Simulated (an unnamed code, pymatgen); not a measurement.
# An unknown phase: cell and symmetry from its lines

Radiation: neutrons of λ = 2.41 Å. One phase. Its formula is ZnPb.

The pattern is calculated, not measured: kinematic powder neutron diffraction, constant wavelength, bound coherent scattering lengths of natural elements, Lorentz factor 1/(sin² θ cos θ), nuclear scattering alone (pymatgen; isotropic B of 0.82 Å² (Pb) and 0.96 Å² (Zn)). Listed are lines of intensity 2 or more between 10° and 150°.

2θ in degrees (relative intensity): 35.541 (3.3), 39.908 (5.4), 54.495 (100), 57.713 (45), 69.644 (4.2), 75.239 (15), 86.083 (25), 88.747 (3.1), 96.776 (2.9), 99.475 (2.9), 102.184 (44), 110.543 (84), 132.602 (46), 149.699 (31)

Q: What are the crystal system, the lattice parameters and the possible space groups?

The lines index on tetragonal axes, where 1/d² = (h² + k²)/a² + l²/c². Least squares over the listed lines gives 1/a² = 0.080206 and 1/c² = 0.064153 Å⁻².

```
 2θ (°)  1/d² obs  hkl  1/d² calc
 35.541   0.06415  001    0.06415
 39.908   0.08021  100    0.08021
 54.495   0.14436  101    0.14436
 57.713   0.16041  110    0.16041
 69.644   0.22456  111    0.22457
 75.239   0.25661  002    0.25661
 86.083   0.32082  200    0.32083
 88.747   0.33682  102    0.33682
 96.776   0.38498  201    0.38498
 99.475   0.40103  210    0.40103
102.184   0.41702  112    0.41702
110.543   0.46518  211    0.46518
132.602   0.57744  202    0.57744
149.699   0.64165  220    0.64165
```

Cell: a = 3.5310 Å, c = 3.9481 Å; volume 49.2 Å³.

In the true structure no condition holds for general hkl: the lattice is primitive. The space group sets no further condition on zones or rows. Absences alone leave P4, P-4, P4/m, P422, P4mm, P-42m, P-4m2 and P4/mmm; intensities must choose among them.

In the model, 1 formula unit of ZnPb fills the cell, 24.6 Å³ a site, density 9.20 g/cm³.

The pattern was computed from this structure, ZnPb, P4/mmm (no. 123):

```csv
site,atom,x,y,z
1d,Pb,1/2,1/2,1/2
1a,Zn,0,0,0
```

A made-up structure: cell and coordinates come from a PBE relaxation of a made-up starting structure.

Wall times of the underlying runs (ZnPb), all on 4 threads of Intel Xeon Platinum 8488C (Sapphire Rapids), shared host:

| program | run | level | atoms | k-mesh | cutoff | wall time |
| --- | --- | --- | --- | --- | --- | --- |
| pymatgen | neutron powder pattern | – | – | – | – | 1.6 s |
| unnamed code | cell relaxation | PBE | 2 | 8×8×6 | 420 eV | 5.8 s |

[Logs are printed without paths, hosts, clocks, repeated set-up lines and the standing remarks that a program may print on its own settings, such as how far it seeks lower states.]

[A formula made up here can match a known compound.]
